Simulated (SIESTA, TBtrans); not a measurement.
# Transport through 9 atomic layers of InAs(001), As-terminated, between Mo(100) leads (relaxed at zero bias, lead layers held), part 3 of 3

Which level of theory is enough for the transmission of 9 atomic layers of InAs(001), As-terminated, between Mo(100) leads (relaxed at zero bias, lead layers held)? The current runs along the third cell vector; the first and last atoms are layers of the leads.

SIESTA 5.4.2 and TBtrans 5.4.2; PBE, numerical atomic orbitals (DZP), PseudoDojo norm-conserving files converted to PSML; other levels are named step by step (the session's first sound run).

So far, conductance (G₀): step 5 (transmission at zero bias, case PBE, DZP, periodic) 0.112. Also open channels of the lead: step 5 3.32.

**7. Transmission at zero bias, case basis SZP**

This step: PBE, numerical atomic orbitals (SZP), PseudoDojo norm-conserving files converted to PSML; Hamiltonian of the periodic cell between leads' self-energies (TBtrans 5.4.2).

Contents of TBT.fdf:

```
TS.Voltage 0 eV
TBT.HS DEV.TSHS
%block TBT.k
  12 0 0 0.0
  0 12 0 0.0
  0 0 1 0.0
%endblock TBT.k
%block TBT.Contour.line
  from -1.02 eV to 1.02 eV
  delta 0.04 eV
  method mid-rule
%endblock TBT.Contour.line
TBT.T.Bulk true
TBT.DOS.Gf true
TBT.T.Eig 0
TBT.Elecs.Eta 0.0001 eV
%include DEV.fdf
```

Started as:

```bash
> OMP_NUM_THREADS=1 mpirun -n 4 tbtrans TBT.fdf > szp.tbt0.out
```

What it wrote:

```text
[set-up: chosen lines alone; mixer, timer, moment and ruler lines and repeats of a warning are left out throughout]
                           *  WELCOME TO TBtrans  *
reinit: Reading from file TBT.fdf
reinit: System Label: DEV
tbt: Number of transport k-points = 74
tbt: Electronic temperature (reference)             =  300.0000 K
tbt: No applied bias
tbt:           >> Electrodes <<
tbt: >> Left
tbt:   Chemical shift                               =    0.000000 eV
tbt:   Electronic temperature                       =  300.000000 K
[...]
Overlap          :  S(98,5207)|@R=2 = -0.528E-11
 Right principal cell is extending out with 128 elements:
    Atom 1 connects with atom 8
    Orbital 7 connects with orbital 98
    Hamiltonian value: |H(7,7898)|@R=-2 =  0.431E-06 eV
    Overlap          :  S(7,7898)|@R=-2 = -0.528E-11
Region (19): [A]-device
  [ 9 -- 27 ]
  [ 1 -- 8 ]
  [ 9 -- 14 ]
  [ 28 -- 35 ]
  [ 20 -- 27 ]
Region (3): [TRI] device region
tbt: [memory] sum of electrode and sparse: 10.707 MB
tbt: Estimated file size of DEV.TBT.nc: 6.732 MB
[...]
Currents (ensure entire Fermi function window):
Left -> Right, V [V] / I [A]:  0.00000     V /  0.00000     A
Left -> Right, V [V] / P [W]:  0.00000     V /  0.00000     W
```

Run time: 2.2 min. Hardware: 4 MPI ranks of Intel Xeon Platinum 8259CL at 2.50GHz (Skylake/Cascade Lake), shared host; peak memory 0.23 GiB.

Numbers from this step:

```yaml
transmission_at_the_fermi_level: 0.1252
conductance: 0.1137 G₀
conductance_per_area: 4.41e13 S/m²
```

One spin. Table of transmission by energy, zero at the Fermi level:

| energy (eV) | transmission |
| --- | --- |
| -1.000 | 0.0114 |
| -0.920 | 0.0131 |
| -0.880 | 0.0108 |
| -0.800 | 0.0166 |
| -0.720 | 0.0533 |
| -0.640 | 0.0700 |
| -0.600 | 0.0786 |
| -0.520 | 0.0363 |
| -0.440 | 0.0378 |
| -0.360 | 0.0480 |
| -0.320 | 0.104 |
| -0.240 | 0.0784 |
| -0.160 | 0.0997 |
| -0.120 | 0.118 |
| -0.040 | 0.111 |
| 0.000 | 0.125 |
| 0.040 | 0.110 |
| 0.120 | 0.0924 |
| 0.160 | 0.0933 |
| 0.240 | 0.0426 |
| 0.320 | 0.0438 |
| 0.360 | 0.0877 |
| 0.440 | 0.116 |
| 0.520 | 0.106 |
| 0.600 | 0.125 |
| 0.640 | 0.176 |
| 0.720 | 0.184 |
| 0.800 | 0.260 |
| 0.880 | 0.348 |
| 0.920 | 0.371 |
| 1.000 | 0.408 |

The conductance is 0.114 G0, 1.9 % over that of the case PBE, DZP, periodic. Per area that is a resistance of 0.0227 Ω µm².

**8. Levels compared**

This step: transmission of one junction over levels of basis, functional and code, with cost (SIESTA post-processed).

The levels are set side by side. They share one geometry, unless a row names other leads, so they differ by the settings that each row names.

Times from shared hosts. Ladder, by row:

| level | program | T at E_F, sum over listed spins | conductance (G0) | r.m.s. of T(E) from the first row | core-minutes, all zero-bias steps |
| --- | --- | --- | --- | --- | --- |
| PBE, DZP, periodic | TBtrans | 0.124 | 0.1115 | 0 | 60.97 |
| basis SZP | TBtrans | 0.1252 | 0.1137 | 0.01132 | 25.05 |

1e-10 stands for smaller values and for energies where a level's lead has no channel. The transmission by energy, zero at the Fermi level:

| energy (eV) | PBE, DZP, periodic | basis SZP |
| --- | --- | --- |
| -1.000 | 0.0125 | 0.0114 |
| -0.960 | 0.0134 | 0.0122 |
| -0.880 | 0.0117 | 0.0108 |
| -0.840 | 0.0154 | 0.0128 |
| -0.800 | 0.0165 | 0.0166 |
| -0.720 | 0.0798 | 0.0533 |
| -0.680 | 0.0554 | 0.0533 |
| -0.640 | 0.0654 | 0.0700 |
| -0.600 | 0.0894 | 0.0786 |
| -0.560 | 0.0589 | 0.0424 |
| -0.520 | 0.0326 | 0.0363 |
| -0.440 | 0.0549 | 0.0378 |
| -0.400 | 0.0374 | 0.0463 |
| -0.360 | 0.0502 | 0.0480 |
| -0.320 | 0.109 | 0.104 |
| -0.280 | 0.0880 | 0.0991 |
| -0.240 | 0.0763 | 0.0784 |
| -0.200 | 0.0963 | 0.0894 |
| -0.120 | 0.113 | 0.118 |
| -0.080 | 0.104 | 0.111 |
| -0.040 | 0.108 | 0.111 |
| 0.000 | 0.124 | 0.125 |
| 0.040 | 0.107 | 0.110 |
| 0.080 | 0.0916 | 0.0920 |
| 0.120 | 0.101 | 0.0924 |
| 0.200 | 0.0802 | 0.0692 |
| 0.240 | 0.0420 | 0.0426 |
| 0.280 | 0.0543 | 0.0486 |
| 0.360 | 0.107 | 0.0877 |
| 0.400 | 0.114 | 0.112 |
| 0.440 | 0.114 | 0.116 |
| 0.520 | 0.0990 | 0.106 |
| 0.560 | 0.106 | 0.110 |
| 0.640 | 0.173 | 0.176 |
| 0.680 | 0.194 | 0.191 |
| 0.720 | 0.193 | 0.184 |
| 0.800 | 0.267 | 0.260 |
| 0.840 | 0.341 | 0.350 |
| 0.880 | 0.347 | 0.348 |
| 0.960 | 0.412 | 0.399 |
| 1.000 | 0.407 | 0.408 |

**9. Results**

```
conductance, PBE, DZP, periodic                                                      : 0.112 G₀
conductance, basis SZP                                                               : 0.114 G₀
largest force component left on a free atom in the relaxation shown, at its settings : 0.0723 eV/Å
```

In words: The conductance is 0.112 G0 by PBE, DZP, periodic and spans 0.112 (PBE, DZP, periodic) to 0.114 G0 (basis SZP) over the 2 levels of the ladder counted here; side tests aren't counted. So the choice hardly matters here. In the case PBE, DZP, periodic the junction passes 3.4 % of what the lead's channels allow. Among rungs that give a conductance the cost spans 25 to 61 core-minutes on shared hosts, where costs within about 30 % count as alike and the number of cycles enters too; among the ladder's rungs the cheapest within 10 % of the conductance by PBE, DZP, periodic is basis SZP, a match at the Fermi level that need not hold over the whole curve. In the case basis SZP T(E) doesn't run one way near the Fermi level; it lies from 0.092 to 0.13 within 0.08 eV. The transverse mesh and the energy step were not refined, so the conductance is not shown to be converged. The barrier is strained to the lead's lattice, with one termination and registry; semilocal functionals give it too small a gap. Of the session's 8 records, 1 is not shown: repeated electrode runs and relaxations, cycles of the same form as earlier ones, some side tests of settings, or summaries that rest on unsound runs.

[Logs are printed without paths, hosts, clocks, repeated set-up lines and the standing remarks that a program may print on its own settings, such as how far it seeks lower states.]

[Hosts, paths, dates, database ids (printed as entryN), source tags and the programs' standing remarks are cut or masked in the printed files.]

[The hand estimate by Mott's formula is printed only where it lies within 25 % of the full integral.]
